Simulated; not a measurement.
**PtF3 (honeycomb trihalide sheet): how robust is the cRPA U?**

What does U in PtF3 (honeycomb trihalide sheet) depend on besides the window?

Method: constrained RPA on PBEsol, plane waves, PAW.

## Step 1: Starting point

The cell holds 8 atoms: 2 Pt and 6 F. Cell: a = 5.738 Å, b = 5.738 Å, c = 28.515 Å, α = 90.0°, β = 90.0°, γ = 120.0°. Vacuum lies along c.

Coordinates:

```cif
data_structure
_symmetry_space_group_name_H-M 'P 1'
_symmetry_Int_Tables_number 1
_cell_length_a 5.7375
_cell_length_b 5.7375
_cell_length_c 28.5152
_cell_angle_alpha 90.000
_cell_angle_beta 90.000
_cell_angle_gamma 120.000
_cell_volume 812.93
loop_
_atom_site_label
_atom_site_type_symbol
_atom_site_fract_x
_atom_site_fract_y
_atom_site_fract_z
_atom_site_occupancy
Pt1 Pt 0.33333 0.66667 0.32189 1
Pt2 Pt 0.66667 0.33333 0.32189 1
F3 F 0.35926 0.00000 0.35395 1
F4 F 0.00000 0.35926 0.35395 1
F5 F 0.64074 0.64074 0.35395 1
F6 F 0.64074 0.00000 0.28984 1
F7 F 0.00000 0.64074 0.28984 1
F8 F 0.35926 0.35926 0.28984 1
```

The structure was relaxed with PBEsol. The structure was generated from a model, not taken from a measurement. The runs that relaxed it are not among those shown. The program's search for lower electronic states was switched off, so nothing shows that the state found is the lowest. Spin-orbit coupling is left out unless a step names it. The default PAW set here is soft_2. Its files were made with PBE. The Coulomb interaction is cut off across the vacuum.

## Step 2: Base: Pt eg, bands v1 to c3, 6×6×1 mesh, medium accuracy

Constrained RPA screens the interaction with every transition except those inside the target bands, which a later many-body model would treat itself.

The input, input.yaml:

```yaml
crystal:
  lattice:
    - [4.68466409, -2.34233204, 2.34233204]
    - [-2.34233204, -2.34233204, -4.68466409]
    - [16.4632584, 16.4632584, -16.4632584]
  atoms:
    - { symbol: Pt, position: [0.3333333333, 0.6666666667, 0.3218914824] }
    - { symbol: Pt, position: [0.6666666667, 0.3333333333, 0.3218914824] }
    - { symbol: F, position: [0.3592576517, 0.0, 0.3539471074] }
    - { symbol: F, position: [0.0, 0.3592576517, 0.3539471074] }
    - { symbol: F, position: [0.6407423483, 0.6407423483, 0.3539471074] }
    - { symbol: F, position: [0.6407423483, 0.0, 0.2898358575] }
    - { symbol: F, position: [0.0, 0.6407423483, 0.2898358575] }
    - { symbol: F, position: [0.3592576517, 0.3592576517, 0.2898358575] }
  periodic: [true, true, false]
kpoints:
  mp_grid: { grid: [6, 6, 1] }
hamiltonian:
  xc: pbesol
scf:
  occupations: { method: gaussian, width: 0.08 }
  n_extra_bands: 24
  max_iter: 150
  lower_state_search: "off"
output:
  crpa:
    kmesh: [6, 6, 1]
    target_bands: [v1, c3]
    projections: [{ species: Pt, l: d, shell: 5, orbitals: [dz2, dx2-y2] }]
  local_orbitals:
    kmesh: [12, 12, 1]
    orbitals: [{ species: Pt, l: d, shell: 5, orbitals: [dz2, dx2-y2] }]
    window: { bands: [v1, c3] }
    seedname: lo
```

On the command line:

```sh
dft run input.yaml --threads 4 --pin off --max-ram 14745MiB --backend cpu --events-out ev --progress --plain --runs-dir out
```

Numbers of over 12 decimals in the logs are rounded to 6 here.

Log:

```text
Warning: crystal.periodic: the lattice vector that does not repeat stood 1e-7° off the slab's normal, 28.515 Å along it as the deck builds it. The run solves the slab on a vector along the normal, 28.515 Å long, with every atom where it was (on the deck's vector they left 26.69 Å outside them, and the widest stretch free of ions among them is 0.91 Å). A fractional position that the run reports is one of the run's cel [...]
crystal.periodic: the lattice vector that does not repeat stood 1e-7° off the slab's normal, 28.515 Å along it as the deck builds it. The run solves the slab on a vector along the normal, 28.515 Å long, with every atom where it was (on the deck's vector they left 26.69 Å outside them, and the widest stretch free of ions among them is 0.91 Å). A fractional position that the run reports is one of the run's cell, which  [...]
scf.n_extra_bands = 24 over 39 filled bands (N_el = 78.0): the run solves 63 bands
Engine: dft, aarch64-unknown-linux-gnu
Pseudopotentials: kind: paw
Pseudopotential: Pt, paw, valence charge 18, recommended cutoff 420 eV (normal), Pt.paw
Pseudopotential: F, paw, valence charge 7, recommended cutoff 420 eV (normal), F.paw
Functional definition: PBEsol
  exchange = pbesol_x
  correlation = pbesol_c
Crystal: 8 atoms, lattice volume = 812.934 Å³
Basis set: ecut = 420 eV, 15959 PW (Γ)
Bands: 63, of which v1, the nominal top of the filled ones, is band 39 counted from 1 (38 counted from 0)
Symmetry: 12 space group operations
Space group: P-31m (ITA 162), of the structure as read, at distance tolerance 9.3e-5 Å
k-points: 7 of 36
Non-local potential: Pt, projectors of the file, l = 0: 3, l = 1: 2, l = 2: 2, l = 3: 1
Non-local potential: F, projectors of the file, l = 0: 2, l = 1: 2, l = 2: 1
PAW form: soft (Blöchl's): semilocal exchange-correlation on the pseudo side does not see the compensation charge
PAW frozen core: Pt, regenerated for the run's functional, and the local potential with it (the file was generated under x = pbe(κ = 0.804, μ = 0.219515), c = pbe(β = 0.066725))
PAW frozen core: F, regenerated for the run's functional, and the local potential with it (the file was generated under x = pbe(κ = 0.804, μ = 0.219515), c = pbe(β = 0.066725))
PAW one-centre angular grid: Pt, 590 points (default); XC on 64 Gauss nodes
PAW one-centre angular grid: F, 110 points (default); XC on 64 Gauss nodes
Initial density: superposition of atomic densities (neutral atoms: chi_scale 0, normalization atom), corrected by the library's trained network
Initial wavefunctions: pseudopotential atomic-orbital guess
Functional: x = pbesol(κ = 0.804, μ = 0.123457), c = pbesol(β = 0.046)
[...]
cRPA screening: q 22/36 (q-point 11)
cRPA screening: q 26/36 (q-point 12)
cRPA screening: q 28/36 (q-point 15)
cRPA screening: q 30/36 (q-point 16)
cRPA screening: q 34/36 (q-point 17)
cRPA screening: q 36/36 (q-point 22)
SCF converged after 9 iterations
Free energy (F): -29561.347542 eV
Harris-Foulkes:  -29561.347542 eV  (|F-HF|=4.62e-9)
Internal energy: -29561.329747 eV  (E = F + TS)
E sigma→0 (E₀):  -29561.338645 eV
Entropy (-TS):   -0.017795 eV (-2.224 meV/atom)
Fermi energy:    -6.255735 eV
--- Per-component energies (eV) ---
  E_band       = -2049.999942
  E_kinetic    = 2493.192078
  E_local      = -129026.212051  (includes V_loc(G=0)·N_el)
  E_nonlocal   = 853.758213
  E_hartree    = 62898.924088
  E_xc         = -980.604170
  E_vxc        = -1197.460493  (∫ρ·V_xc dr)
  E_paw        = -19791.273350  (= ΣΔE_a)
  E_vpaw       = -971.138251  (= ΣTr[D̂ρ^β])
  E_aug_tail   = 0.012752  (compensation charges beyond the density's cutoff)
  E_ewald      = 53990.044073
  E_core_change = 0.828618  (= ΣΔE_core)
  E_smearing   = -0.017795  (= −TS)
  E_closure    = 0.000000  (closes the sum)
  Σ components = -29561.347542   (vs F -29561.347542, Δ=0.00e0)
--- Band table (eV; the first three rows and the last of 7) ---
  k-point 0: bands = [... 35 lower, -7.9620, -7.9620, -7.6804, -6.2605, -6.2605, -5.1636, -5.1636, -3.1193, ... 20 higher]
  k-point 1: bands = [... 35 lower, -7.8902, -7.8841, -7.7029, -6.3006, -6.2143, -5.2506, -5.1504, -2.8692, ... 20 higher]
  k-point 2: bands = [... 35 lower, -7.8461, -7.7995, -7.7788, -6.3668, -6.1345, -5.3981, -5.1368, -2.1864, ... 20 higher]
  k-point 6: bands = [... 35 lower, -8.0300, -8.0300, -7.7820, -6.4498, -5.8110, -5.8110, -4.9889, -0.9577, ... 20 higher]
  the weakly bound empty levels are not read free of the cell's end (no_gap_told)
--- cRPA (band scheme, projected local orbitals): target bands 39..42 (1-based), 4 Wannier function(s), 6×6×1 mesh, 84 bands' worth read of 89 solved, ecut_chi 136.0 eV, v(q+G=0) probe_charge, pair densities all_electron ---
  bands read: the sum over 84 bands ends inside a degenerate multiplet in 2 slots, whose members it reads at an even weight; the widest, k=14: bands 84 to 85 (counted from 1) at 1/2 each
  χ-basis size per q: N_G = 2900..2983
  window electrons = 2.0000, filled by tetrahedron_uncorrected; constrained ε̄⁻¹(q = 0, 0) head = 0.827622; min gauge Gram eig = 0.4986
  Kanamori averages over each shell's own Wannier functions (sites counted from 0, functions from 1):
  Each shell's averages of U are screened by what lies outside the whole window alone: parameters of one model of all the shells.
    Site 0, 5D, 2 of 5 d orbitals (Wannier functions 1, 2; wannier90's mr 1, 4):
      screened: U = 4.8334 eV, U' = 4.1146 eV, J = 0.3594 eV
      screened, to within: U = 1.1e-2 eV, U' = 1.1e-2 eV, J = 4.7e-4 eV
      bare: V = 11.9567 eV, V' = 10.7037 eV, J = 0.6265 eV
    Site 1, 5D, 2 of 5 d orbitals (Wannier functions 3, 4; wannier90's mr 1, 4):
      screened: U = 4.8334 eV, U' = 4.1146 eV, J = 0.3594 eV
      screened, to within: U = 1.1e-2 eV, U' = 1.1e-2 eV, J = 4.7e-4 eV
      bare: V = 11.9567 eV, V' = 10.7037 eV, J = 0.6265 eV
  Hermiticity witness max|P − P†| over intra, direct and exchange elements: 4.44e-15 eV (screened), 1.78e-15 eV (bare)
  Reality witness max|Im| over intra, direct and exchange elements: 1.61e-16 eV (screened), 3.48e-16 eV (bare)
```

Run time: 19 min. Hardware: 4 threads of Arm Neoverse V2, shared host; peak memory 5 GiB.

Numbers from this step:

| Property | Result |
| --- | --- |
| U | 4.833 eV |
| U prime (inter-orbital) | 4.115 eV |
| J | 0.3594 eV |
| bare V | 11.96 eV |
| bare J | 0.6265 eV |
| stated bound on U | 0.01019 eV |
| U over bare V | 0.4042 |
| electrons in the window | 2.000 |
| head of the constrained inverse dielectric matrix | 0.8276 |
| least eigenvalue of the projection's overlap | 0.4986 |
| target functions | 4 |
| bands in the sums | 84 |
| r.m.s. miss of the model bands | 6.92e-6 eV |
| width of the target bands | 1.461 eV |
| weight of the projected orbitals in the window | 0.6152 |

On the Pt eg shell, screening brings the on-site interaction from 12.0 eV down to U = 4.83 eV.

## Step 3: Changed: 3×3×1 mesh

Edit input.yaml of step 2 so:

```diff
@@ -26,9 +26,4 @@
   crpa:
-    kmesh: [6, 6, 1]
+    kmesh: [3, 3, 1]
     target_bands: [v1, c3]
     projections: [{ species: Pt, l: d, shell: 5, orbitals: [dz2, dx2-y2] }]
-  local_orbitals:
-    kmesh: [12, 12, 1]
-    orbitals: [{ species: Pt, l: d, shell: 5, orbitals: [dz2, dx2-y2] }]
-    window: { bands: [v1, c3] }
-    seedname: lo
```

Log:

```text
[...]
Crystal: 8 atoms, lattice volume = 812.934 Å³
Basis set: ecut = 420 eV, 15959 PW (Γ)
Bands: 63, of which v1, the nominal top of the filled ones, is band 39 counted from 1 (38 counted from 0)
[... 1 set-up line as in the run before ...]
[...]
k-points: 7 of 36
[...]
SCF iter   1: F=—  HF=-29561.405907 eV  |F-HF|=—  |Δ(HF+E_count)|=         —  Δρ=7.04e-3  dr2=2.67e-1  ethr=1.77e-3  ⟨swp⟩=8.4  Hψ=2406  notcnv=0  defer=86
[...]
SCF iter   9: F=-29561.347542 eV  HF=-29561.347542 eV  |F-HF|=4.62e-9  |Δ(HF+E_count)|=   3.91e-8  Δρ=8.75e-7  dr2=3.35e-9  ethr=1.28e-10  ⟨swp⟩=31.1  Hψ=3858  notcnv=0
SCF 1 converged in 9 iterations: F = -29561.347542 eV  dr2 = 3.35e-9
[...]
NSCF: frozen V_eff on 3 k-points
[...]
cRPA screening: q 1/9
cRPA screening: q 2/9
cRPA screening: q 6/9 (q-point 5)
cRPA screening: q 8/9 (q-point 6)
SCF converged after 9 iterations
[...]
k-point 1: bands = [... 35 lower, -7.8902, -7.8841, -7.7029, -6.3006, -6.2143, -5.2506, -5.1504, -2.8692, ... 20 higher]
  k-point 2: bands = [... 35 lower, -7.8461, -7.7995, -7.7788, -6.3668, -6.1345, -5.3981, -5.1368, -2.1864, ... 20 higher]
  k-point 6: bands = [... 35 lower, -8.0300, -8.0300, -7.7820, -6.4498, -5.8110, -5.8110, -4.9889, -0.9577, ... 20 higher]
  the weakly bound empty levels are not read free of the cell's end (no_gap_told)
[...]
χ-basis size per q: N_G = 2904..2983
[...]
Site 0, 5D, 2 of 5 d orbitals (Wannier functions 1, 2; wannier90's mr 1, 4):
      screened: U = 4.8678 eV, U' = 4.1492 eV, J = 0.3593 eV
      screened, to within: U = 1.3e-2 eV, U' = 1.3e-2 eV, J = 5.6e-4 eV
      bare: V = 11.9850 eV, V' = 10.7321 eV, J = 0.6265 eV
    Site 1, 5D, 2 of 5 d orbitals (Wannier functions 3, 4; wannier90's mr 1, 4):
      screened: U = 4.8678 eV, U' = 4.1492 eV, J = 0.3593 eV
      screened, to within: U = 1.3e-2 eV, U' = 1.3e-2 eV, J = 5.6e-4 eV
      bare: V = 11.9850 eV, V' = 10.7321 eV, J = 0.6265 eV
[...]
[key lines of the parts left out:]
Free energy (F): -29561.347542 eV
Fermi energy:    -6.255735 eV
```

Elapsed: 3.6 min, on 4 threads; peak memory 3.9 GiB.

Numbers from this step:

* U: 4.868 eV
* U prime (inter-orbital): 4.149 eV
* J: 0.3593 eV
* bare V: 11.98 eV
* bare J: 0.6265 eV
* stated bound on U: 0.01242 eV
* U over bare V: 0.4062
* electrons in the window: 2.000
* head of the constrained inverse dielectric matrix: 0.7958
* least eigenvalue of the projection's overlap: 0.4986
* target functions: 4
* bands in the sums: 84
* width of the target bands: 1.461 eV
* weight of the projected orbitals in the window: 0.6152

On the Pt eg shell, screening brings the on-site interaction from 12.0 eV down to U = 4.87 eV.

## Step 4: Changed: a keyword of another program

Edit input.yaml of step 3 so:

```diff
@@ -26,4 +26,5 @@
   crpa:
-    kmesh: [3, 3, 1]
+    kmesh: [6, 6, 1]
     target_bands: [v1, c3]
     projections: [{ species: Pt, l: d, shell: 5, orbitals: [dz2, dx2-y2] }]
+    NCRPA_BANDS: 1
```

Log:

```text
Error: YAML parse error: error: line 30 column 5: unknown field `NCRPA_BANDS`, expected one of accuracy, bounded_pairs, pair_densities, n_empty_bands, n_guard_bands, ecut_chi, kmesh, target_bands, projections
  --> <input>:30:5
   |
28 |     target_bands: [v1, c3]
29 |     projections: [{ species: Pt, l: d, shell: 5, orbitals: [dz2, dx2-…
30 |     NCRPA_BANDS: 1
   |     ^ unknown field `NCRPA_BANDS`, expected one of accuracy, bounded_pairs, pair_densities, n_empty_bands, n_guard_bands, ecut_chi, kmesh, target_bands, projections
```

It took 0.02 s on 4 threads; peak memory 0.023 GiB.

The input was rejected at the start.

The program's message: “Error: YAML parse error: error: line 30 column 5: unknown field `NCRPA_BANDS`, expected one of accuracy, bounded_pairs, pair_densities, n_empty_bands, n_guard_bands, ecut_chi, kmesh, target_bands, pro …”

The fault put into this input: a keyword of another program.

## Step 5: Changed: strain +3%

The cell differs from the one that the last finished run ended in (a 5.738 → 5.910 Å, b 5.738 → 5.910 Å).

Edit input.yaml of step 4 so:

```diff
@@ -2,4 +2,4 @@
   lattice:
-    - [4.68466409, -2.34233204, 2.34233204]
-    - [-2.34233204, -2.34233204, -4.68466409]
+    - [4.8252040127, -2.4126020012, 2.4126020012]
+    - [-2.4126020012, -2.4126020012, -4.8252040127]
     - [16.4632584, 16.4632584, -16.4632584]
@@ -29,2 +29,6 @@
     projections: [{ species: Pt, l: d, shell: 5, orbitals: [dz2, dx2-y2] }]
-    NCRPA_BANDS: 1
+  local_orbitals:
+    kmesh: [12, 12, 1]
+    orbitals: [{ species: Pt, l: d, shell: 5, orbitals: [dz2, dx2-y2] }]
+    window: { bands: [v1, c3] }
+    seedname: lo
```

Log:

```text
[...]
Crystal: 8 atoms, lattice volume = 862.442 Å³
Basis set: ecut = 420 eV, 16775 PW (Γ)
Bands: 63, of which v1, the nominal top of the filled ones, is band 39 counted from 1 (38 counted from 0)
[... 1 set-up line as in the run before ...]
[...]
k-points: 7 of 36
[...]
screened: U = 4.5400 eV, U' = 3.8451 eV, J = 0.3474 eV
      screened, to within: U = 9.5e-3 eV, U' = 9.5e-3 eV, J = 4.5e-4 eV
      bare: V = 11.7454 eV, V' = 10.5115 eV, J = 0.6169 eV
    Site 1, 5D, 2 of 5 d orbitals (Wannier functions 3, 4; wannier90's mr 1, 4):
      screened: U = 4.5400 eV, U' = 3.8451 eV, J = 0.3474 eV
      screened, to within: U = 9.5e-3 eV, U' = 9.5e-3 eV, J = 4.5e-4 eV
      bare: V = 11.7454 eV, V' = 10.5115 eV, J = 0.6169 eV
[...]
[key lines of the parts left out:]
SCF converged after 9 iterations
Free energy (F): -29561.123347 eV
Fermi energy:    -6.752617 eV
```

Elapsed: 20 min, on 4 threads; peak memory 5.2 GiB; 77 min of CPU time.

Numbers from this step:

```
U                                                 : 4.540 eV
U prime (inter-orbital)                           : 3.845 eV
J                                                 : 0.3474 eV
bare V                                            : 11.75 eV
bare J                                            : 0.6169 eV
stated bound on U                                 : 0.009467 eV
U over bare V                                     : 0.3865
electrons in the window                           : 2.000
head of the constrained inverse dielectric matrix : 0.8168
least eigenvalue of the projection's overlap      : 0.4703
target functions                                  : 4
bands in the sums                                 : 84
r.m.s. miss of the model bands                    : 7.17e-6 eV
width of the target bands                         : 1.371 eV
weight of the projected orbitals in the window    : 0.6128
```

On the Pt eg shell, screening brings the on-site interaction from 11.7 eV down to U = 4.54 eV.

## Step 6: Side by side

Times are wall times on 4 threads of Arm Neoverse V2, shared host, good to a factor of about two.

```tsv
run	bare V (eV)	U (eV)	J (eV)	bound on U (eV)	width (eV)	time
target window	11.96	4.833	0.359	0.0102	1.46	19 min
3×3×1 mesh	11.98	4.868	0.359	0.0124	1.46	3.6 min
strain +3%	11.75	4.540	0.347	0.0095	1.37	20 min
```

## Step 7: Results

```yaml
target_window: U 4.83 eV, J 0.36 eV
3x3x1_mesh: U 4.87 eV, J 0.36 eV
strain_plus_3: U 4.54 eV, J 0.35 eV
```

3×3×1 mesh moves U by +0.03 eV at 0.19 times the time. Strain +3% moves U by −0.29 eV. The printed bound covers the solver alone, not the mesh, and no denser mesh than the base was run. The parent state is non-magnetic and the interaction static (zero frequency); U depends on the window and the orbitals, so it belongs to this model alone. Spin-orbit coupling, which is strong for atoms this heavy, is left out.

[Paths, hosts, dates, memory and timing lines, banners, echoed tables and standing remarks are left out of the program output.]

[Logs are printed without paths, hosts, clocks, repeated set-up lines and the standing remarks that a program may print on its own settings, such as how far it seeks lower states.]

[Runs of the session that timed out or met a known fault of the program may be left out.]

[Hosts, paths, dates, database ids (printed as entryN), source tags and the programs' standing remarks are cut or masked in the printed files.]
